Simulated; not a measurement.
Mo wire along [111], 31 atoms a period: electronic bands.

Method: DFT PBE, plane waves, PAW; bands of a perfect wire; PAW set soft_1. Settings: cutoff 420 eV, 1×1×30 k-mesh, Fermi-Dirac occupations, smearing width 0.05 eV, PAW set soft 1. The program's warnings: xc potential rough in thin density.

The electronic bands at the labelled points (eV, zero at the Fermi level; # counts the bands kept):

```
  point    #33    #34    #35    #36    #37    #38    #39    #40
      Γ  -0.20  -0.19  -0.12  -0.09   0.22   0.22   0.32   0.42
halfway  -0.64  -0.47  -0.47  -0.46  -0.40  -0.35  -0.34  -0.10
      Z   0.53   0.56   0.56   0.78   0.78   0.95   0.99   0.99
```

**Question.** What does this show?

Of the bands kept, 23 cross the Fermi level on this path. An even count of 434 valence electrons could fill 217 bands, but bands overlap in energy here, so the system is a metal.

Measured cost: 9.9 s on 1 × NVIDIA GB200 (shared by up to 2 runs) with 16 threads of Arm Neoverse V2, shared host (SCF, bands and DOS, PBE, Mo, 31 atoms, k-mesh 1×1×30, cutoff 420 eV).

[Logs are printed without paths, hosts, clocks, repeated set-up lines and the standing remarks that a program may print on its own settings, such as how far it seeks lower states.]

[Hosts, paths, dates, database ids (printed as entryN), source tags and the programs' standing remarks are cut or masked in the printed files.]
